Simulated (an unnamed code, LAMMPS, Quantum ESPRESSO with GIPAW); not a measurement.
# Si3Al6Na6F6O15: from melt to NMR spectrum, part 3 of 3

LAMMPS, the unnamed code and Quantum ESPRESSO with GIPAW; PBEsol.

So far. Step 3 (Field gradients): The largest coupling is 10.5 MHz, on Al4 (Al[4]).

### Step 5. Magnetic response

Level of this step: DFT, PBEsol, plane-wave PAW (pslibrary 1.0.0 recipes), scalar-relativistic, GIPAW shieldings (Quantum ESPRESSO with GIPAW).

Linear response to a magnetic field of long wavelength gives the induced current, and from it the shielding tensor of every atom at once.

The input, nmr.in:

```
&inputgipaw
  job = 'nmr'
  prefix = 'x'
  tmp_dir = './tmp/'
  restart_mode = 'from_scratch'
  verbosity = 'low'
  q_gipaw = 0.01
  spline_ps = .true.
  conv_threshold = 1.0d-12
  use_nmr_macroscopic_shape = .false.
  pawproj(1) = .true.
  pawproj(2) = .true.
  pawproj(3) = .true.
  pawproj(4) = .true.
  pawproj(5) = .true.
/
```

Launch:

```sh
mpirun -np 4 gipaw.x -in nmr.in > nmr.out
```

Log:

```text
[banner, memory and clock lines left out]
[a note of our patched build left out]

     Parallelizing q-star over 1 images

     IMPORTANT: XC functional enforced from input :
     Exchange-correlation= PBESOL
                           (   1   4  10   8   0   0   0)
     Any further DFT definition will be discarded
     Please, verify this is what you really want

[...]
alpha_pv=     97.5777 eV

     spline_ps is .false., expect some extrapolation errors

     q-space interpolation up to    84.00 Rydberg

     GIPAW job: nmr
     NMR macroscopic correction: no
[...]
Computing the magnetic susceptibility     isolve=0    ethr=  0.1000E-11
     Starting from scratch
     k-point #    1 of     1      pool #  1

     End of magnetic susceptibility calculation

     f-sum rule (1st term):
          -184.9357          0.2148          0.1757
             0.2129       -184.8644          0.0849
             0.1767          0.0884       -184.9268

     f-sum rule (2nd term):
            -7.0538         -0.0049          0.0034
            -0.0054         -7.0564          0.0006
             0.0032          0.0005         -7.0535

     f-sum rule (should be  -191.9094):
          -191.9895          0.2098          0.1790
             0.2075       -191.9209          0.0855
             0.1800          0.0889       -191.9803

[... susceptibilities left out ...]
     Contributions to the NMR chemical shifts: -------------------------------

     Macroscopic shape contribution in ppm:                    0.00
             0.0000          0.0000          0.0000
             0.0000          0.0000          0.0000
             0.0000          0.0000          0.0000

     Core contribution in ppm:

     Atom  1  Si  pos: (  0.422870  0.809859  0.904131)  core sigma:         836.91
     Atom  2  Si  pos: (  0.320286  0.221854  0.349319)  core sigma:         836.91
     Atom  3  Si  pos: (  0.811039  0.428024  0.074560)  core sigma:         836.91
     Atom  4  Al  pos: (  0.650705  0.307876  0.733236)  core sigma:         765.91
     Atom  5  Al  pos: (  0.286375  0.144253  0.745131)  core sigma:         765.91
     Atom  6  Al  pos: (  0.574284  0.488986  0.390363)  core sigma:         765.91
     Atom  7  Al  pos: (  0.039800  0.143801  0.040905)  core sigma:         765.91
     Atom  8  Al  pos: (  0.083199  0.754727  0.110051)  core sigma:         765.91
     Atom  9  Al  pos: (  0.678628  0.063687  0.189157)  core sigma:         765.91
     Atom 10  Na  pos: (  0.540803  0.957710  0.512943)  core sigma:         376.66
     Atom 11  Na  pos: ( -0.027722  0.944825  0.503523)  core sigma:         376.66
     Atom 12  Na  pos: (  0.261694  0.674486  0.535256)  core sigma:         376.66
     Atom 13  Na  pos: (  0.986209  0.391706  0.665135)  core sigma:         376.66
     Atom 14  Na  pos: (  0.806472  0.721827  0.840355)  core sigma:         376.66
     Atom 15  Na  pos: (  0.352820  0.447256  0.039097)  core sigma:         376.66
     Atom 16  F   pos: (  0.518013  0.660498  0.794200)  core sigma:         305.83
     Atom 17  F   pos: (  0.761909  0.949582  0.320673)  core sigma:         305.83
     Atom 18  F   pos: (  0.741447  0.104374  0.711630)  core sigma:         305.83
     Atom 19  F   pos: (  0.008611  0.697053  0.646711)  core sigma:         305.83
     Atom 20  F   pos: (  0.130853  0.797693  0.318527)  core sigma:         305.83
     Atom 21  F   pos: (  0.533274  0.698705  0.441976)  core sigma:         305.83
     Atom 22  O   pos: (  0.836081  0.217661  0.114992)  core sigma:         270.50
     Atom 23  O   pos: (  0.241665  0.138326  0.522893)  core sigma:         270.50
     Atom 24  O   pos: (  0.357538  0.424290  0.382202)  core sigma:         270.50
     Atom 25  O   pos: (  0.703109  0.398696  0.540615)  core sigma:         270.50
     Atom 26  O   pos: (  0.443535  0.287567  0.797160)  core sigma:         270.50
[...]
Atom 12  Na  pos: (  0.261694  0.674486  0.535256)  Total sigma:         543.28
[...]
Na     12    anisotropy:     34.70    eta:    0.0437
[...]
Atom 13  Na  pos: (  0.986209  0.391706  0.665135)  Total sigma:         544.95
[...]
Na     13    anisotropy:    -22.71    eta:    0.8335
[...]
Atom 14  Na  pos: (  0.806472  0.721827  0.840355)  Total sigma:         538.63
[...]
Na     14    anisotropy:    -16.22    eta:    0.0709
[...]
Atom 15  Na  pos: (  0.352820  0.447256  0.039097)  Total sigma:         544.66
[...]
Na     15    anisotropy:    -24.09    eta:    0.8809
[...]
Atom 16  F   pos: (  0.518013  0.660498  0.794200)  Total sigma:         272.27
[...]
F      16    anisotropy:     94.16    eta:    0.2265
[...]
Atom 17  F   pos: (  0.761909  0.949582  0.320673)  Total sigma:         328.50
[...]
F      17    anisotropy:     53.04    eta:    0.9878
[...]
Atom 18  F   pos: (  0.741447  0.104374  0.711630)  Total sigma:         325.01
[...]
F      18    anisotropy:     47.11    eta:    0.2481
[...]
Atom 19  F   pos: (  0.008611  0.697053  0.646711)  Total sigma:         389.32
[...]
F      19    anisotropy:    -44.32    eta:    0.5328
[...]
Atom 20  F   pos: (  0.130853  0.797693  0.318527)  Total sigma:         340.45
[...]
F      20    anisotropy:     61.78    eta:    0.3005
[...]
Atom 21  F   pos: (  0.533274  0.698705  0.441976)  Total sigma:         338.51
[...]
F      21    anisotropy:     60.47    eta:    0.2234
[...]
Atom 22  O   pos: (  0.836081  0.217661  0.114992)  Total sigma:         202.44
[...]
O      22    anisotropy:     52.63    eta:    0.7317
[...]
Atom 23  O   pos: (  0.241665  0.138326  0.522893)  Total sigma:         206.29
[...]
O      23    anisotropy:     69.41    eta:    0.2152
[...]
Atom 24  O   pos: (  0.357538  0.424290  0.382202)  Total sigma:         207.00
[...]
O      24    anisotropy:     45.27    eta:    0.2285
[...]
Atom 25  O   pos: (  0.703109  0.398696  0.540615)  Total sigma:         240.35
[...]
O      25    anisotropy:     61.29    eta:    0.2647
[...]
Atom 26  O   pos: (  0.443535  0.287567  0.797160)  Total sigma:         231.32
[...]
O      26    anisotropy:     49.61    eta:    0.1979
[...]
Atom 27  O   pos: (  0.196392  0.202949  0.187223)  Total sigma:         214.33
[...]
O      27    anisotropy:     72.23    eta:    0.1721
[...]
Atom 28  O   pos: (  0.284362  0.735761  0.013114)  Total sigma:         221.34
[...]
O      28    anisotropy:     66.45    eta:    0.5164
[...]
Atom 29  O   pos: (  0.364532 -0.064718  0.782516)  Total sigma:         205.45
[...]
O      29    anisotropy:     71.03    eta:    0.3780
[...]
Atom 30  O   pos: (  0.506075  0.137824  0.307350)  Total sigma:         201.52
[...]
O      30    anisotropy:     61.97    eta:    0.0038
[...]
Atom 31  O   pos: (  0.779089  0.416865  0.879758)  Total sigma:         207.08
[...]
O      31    anisotropy:     61.01    eta:    0.1111
[...]
Atom 32  O   pos: ( -0.015809  0.555054  0.108779)  Total sigma:         226.80
[...]
O      32    anisotropy:     56.15    eta:    0.3669
[...]
Atom 33  O   pos: (  0.574271  0.927077 -0.005434)  Total sigma:         223.54
[...]
O      33    anisotropy:     60.23    eta:    0.2253
[...]
Atom 34  O   pos: ( -0.035648  0.916139  0.021259)  Total sigma:         229.50
[...]
O      34    anisotropy:     62.14    eta:    0.5120
[...]
Atom 35  O   pos: (  0.645830  0.486084  0.180333)  Total sigma:         207.27
[...]
O      35    anisotropy:     75.51    eta:    0.3219
[...]
Atom 36  O   pos: (  0.098875  0.193385  0.848262)  Total sigma:         223.53
[...]
O      36    anisotropy:     59.28    eta:    0.7867
[...]
```

This build of gipaw.x prints that it isn't audited and that its numbers are no references by themselves.

The f-sum rule, a check on cutoff and mesh, is missed by at most 0.080 electrons on its diagonal, or 0.002 an atom. Its off-diagonal terms don't vanish on a single k-point.

### Step 6. Sites, surroundings and shifts

To read the numbers as a spectroscopist would, each atom is sorted by its first and second neighbours.

The shieldings hold no macroscopic shape term. Neighbours count within bond cut-offs, each next neighbour once, also across a shared edge; Qn counts bridges to any network cation, and angles are those at anions between two network cations; modifiers count anions within a fixed reach (Li 2.6, Na and Ca 3.0, Sr 3.2, Ba 3.4, K 3.45 Å to O), and bonds to H stay out of an anion's mean; (×n) marks like atoms. Qn is a tetrahedron with n bridging anions; a number in brackets is a coordination number. C_Q is for 27Al, 23Na and 17O.

```csv
atom,surroundings,further,mean bond (Å),bridge angle (°),σ_iso (ppm),span (ppm),C_Q (MHz),η_Q
Si1,Q3,FO3; next 3 Al,1.620,144,407.7,80.6,-,-
Si2,Q4,O4; next 4 Al,1.634,145,405.7,37.2,-,-
Si3,Q4,O4; next 5 Al (an anion bridges three),1.637,140,403.7,66.0,-,-
Al4,Al[4],"FO3; next 2 Al, 1 Si",1.742,132,474.6,84.4,-10.47,0.97
Al5,Al[4],"O4; next 2 Al, 2 Si",1.756,133,473.1,62.6,-6.64,0.98
Al6,Al[4],"FO3; next 1 Al, 2 Si",1.745,128,484.7,76.8,-9.31,0.88
Al7,Al[4],"O4; next 3 Al, 2 Si (an anion bridges three)",1.771,139,481.0,71.4,9.42,0.84
Al8,Al[4],"FO3; next 1 Al, 2 Si",1.742,138,490.2,49.1,-5.84,0.81
Al9,Al[4],"FO3; next 1 Al, 3 Si (an anion bridges three)",1.760,155,502.4,30.0,7.10,0.68
Na10,Na[6],F3O3,2.382,-,529.5,24.5,2.30,0.49
Na11,Na[5],F4O,2.384,-,549.7,18.8,-1.17,0.75
Na12,Na[6],F4O2,2.441,-,543.3,35.2,-4.36,0.50
Na13,Na[4],FO3,2.371,-,545.0,29.0,-3.37,0.20
Na14,Na[5],F2O3,2.372,-,538.6,16.6,4.38,0.14
Na15,Na[5],O5,2.502,-,544.7,31.2,-2.20,0.88
F16,non-bridging Si-F,near 2 Na,1.643,-,272.3,-,-,-
F17,non-bridging Al-F,near 2 Na,1.721,-,328.5,-,-,-
F18,non-bridging Al-F,near 2 Na,1.764,-,325.0,-,-,-
F19,free F,near 4 Na,2.222,-,389.3,-,-,-
F20,non-bridging Al-F,near 2 Na,1.719,-,340.4,-,-,-
F21,non-bridging Al-F,near 2 Na,1.732,-,338.5,-,-,-
O22,O on 3 (AlAlSi),-,1.797,-,202.4,-,4.48,0.60
O23,bridging Al-O-Si,near 2 Na,1.713,137,206.3,-,-4.00,0.29
O24,bridging Al-O-Si,near 2 Na,1.713,117,207.0,-,-3.09,0.48
O25,bridging Al-O-Al,near 1 Na,1.721,130,240.3,-,-2.19,0.99
O26,bridging Al-O-Al,near 1 Na,1.721,132,231.3,-,-1.90,0.86
O27,bridging Al-O-Si,near 1 Na,1.683,166,214.3,-,-4.58,0.16
O28,bridging Al-O-Si,near 1 Na,1.688,142,221.3,-,-4.38,0.41
O29,bridging Al-O-Si,near 2 Na,1.701,140,205.5,-,-3.98,0.52
O30,bridging Al-O-Si,near 1 Na,1.695,159,201.5,-,-4.65,0.23
O31,bridging Al-O-Si,near 2 Na,1.690,135,207.1,-,-3.72,0.43
O32,bridging Al-O-Si,-,1.685,145,226.8,-,-4.59,0.33
O33,bridging Al-O-Si,near 1 Na,1.674,151,223.5,-,-4.80,0.22
O34,bridging Al-O-Al,near 1 Na,1.731,128,229.5,-,-2.44,0.67
O35,bridging Al-O-Si,near 1 Na,1.680,139,207.3,-,-3.85,0.34
O36,bridging Al-O-Al,near 1 Na,1.735,123,223.5,-,-2.02,0.85
```

Gathered by surroundings (P_Q = |C_Q| (1 + η²/3)^½):

```csv
nucleus,surroundings,atoms,scale,mean (ppm),range (ppm),mean P_Q (MHz)
29Si,Q4,2,σ_iso,404.7,403.7 to 405.7,-
29Si,Q3,1,σ_iso,407.7,-,-
27Al,Al[4],6,σ_iso,484.3,473.1 to 502.4,9.10
19F,non-bridging Si-F,1,σ_iso,272.3,-,-
19F,non-bridging Al-F,4,σ_iso,333.1,325.0 to 340.4,-
19F,free F,1,σ_iso,389.3,-,-
23Na,Na[6],2,σ_iso,536.4,529.5 to 543.3,3.46
23Na,Na[5],3,σ_iso,544.3,538.6 to 549.7,2.71
23Na,Na[4],1,σ_iso,545.0,-,3.39
17O,O on 3 (AlAlSi),1,σ_iso,202.4,-,4.73
17O,bridging Al-O-Si,10,σ_iso,212.1,201.5 to 226.8,4.25
17O,bridging Al-O-Al,4,σ_iso,231.2,223.5 to 240.3,2.38
```

### Step 7. Summary of results

```json
{
  "non-bridging anions per network cation": "0.56",
  "29Si in Q4": "2 atoms, mean σ_iso 404.7 ppm",
  "29Si in Q3": "1 atom, mean σ_iso 407.7 ppm",
  "27Al, Al with 4 neighbours": "6 atoms, mean σ_iso 484.3 ppm, mean P_Q 9.10 MHz",
  "19F, non-bridging Si-F": "1 atom, mean σ_iso 272.3 ppm",
  "19F, non-bridging Al-F": "4 atoms, mean σ_iso 333.1 ppm",
  "19F, free F": "1 atom, mean σ_iso 389.3 ppm",
  "23Na, Na with 6 neighbours": "2 atoms, mean σ_iso 536.4 ppm, mean P_Q 3.46 MHz",
  "23Na, Na with 5 neighbours": "3 atoms, mean σ_iso 544.3 ppm, mean P_Q 2.71 MHz",
  "23Na, Na with 4 neighbours": "1 atom, mean σ_iso 545.0 ppm, mean P_Q 3.39 MHz",
  "17O, O on 3 (AlAlSi)": "1 atom, mean σ_iso 202.4 ppm, mean P_Q 4.73 MHz",
  "17O, bridging Al-O-Si": "10 atoms, mean σ_iso 212.1 ppm, mean P_Q 4.25 MHz",
  "17O, bridging Al-O-Al": "4 atoms, mean σ_iso 231.2 ppm, mean P_Q 2.38 MHz"
}
```

What this shows: The 36 atoms fall into 12 classes of surroundings; 29Si covers σ_iso 403.7 to 407.7 ppm over Q4 and Q3. The mean 29Si shift (read from the shieldings) (their first shells also differ in F and O) doesn't fall clearly at every step from Q3 to Q4 here (+3.0 ppm per bridge), as the usual order would have it. The 23Na classes overlap, and bond length explains only part of their spread (correlation with the shift (read from the shieldings) -0.25 over 6 atoms). Over the 6 sites of class Al[4], σ_iso rises with the mean bridging angle, by 0.94 ppm for each degree (correlation +0.81; few points, so a rough guide). The cell grew by 5.3 % in volume. A cell this small, quenched at 50 K/ps, samples local units but gives no reliable shares of them. Strain and the lack of motion tend to raise the couplings of tetrahedral and modifier sites above measured ones. In tests on four oxide crystals this set-up gave field gradients 4 to 9 % above those of a second PAW code at oxygen, and 6 % below at Al in corundum. The response used a single k-point, (¼, ¼, ¼). In tests on three oxide cells of about 25 atoms that left errors of 1 to 3.5 ppm on Si and Al, under 1 ppm on B, Li and H and 5 to 12 ppm on O (r.m.s., against a shifted 2×2×2 mesh); other nuclei were not tested. Spans missed by up to 10 ppm on Si and Al and by tens of ppm on O, so none are given for anions.

[Banner, clock, file and message-heading lines were taken out of the pw.x and gipaw.x logs.]

[Logs are printed without paths, hosts, clocks, repeated set-up lines and the standing remarks that a program may print on its own settings, such as how far it seeks lower states.]

[Hosts, paths, dates, database ids (printed as entryN), source tags and the programs' standing remarks are cut or masked in the printed files.]

[Where a shifted k mesh is named, it is that of the shielding runs; field gradients and relaxations by the unnamed code can have run on the unshifted mesh.]

[This study's Quantum ESPRESSO runs used a patched development version (8.0dev).]
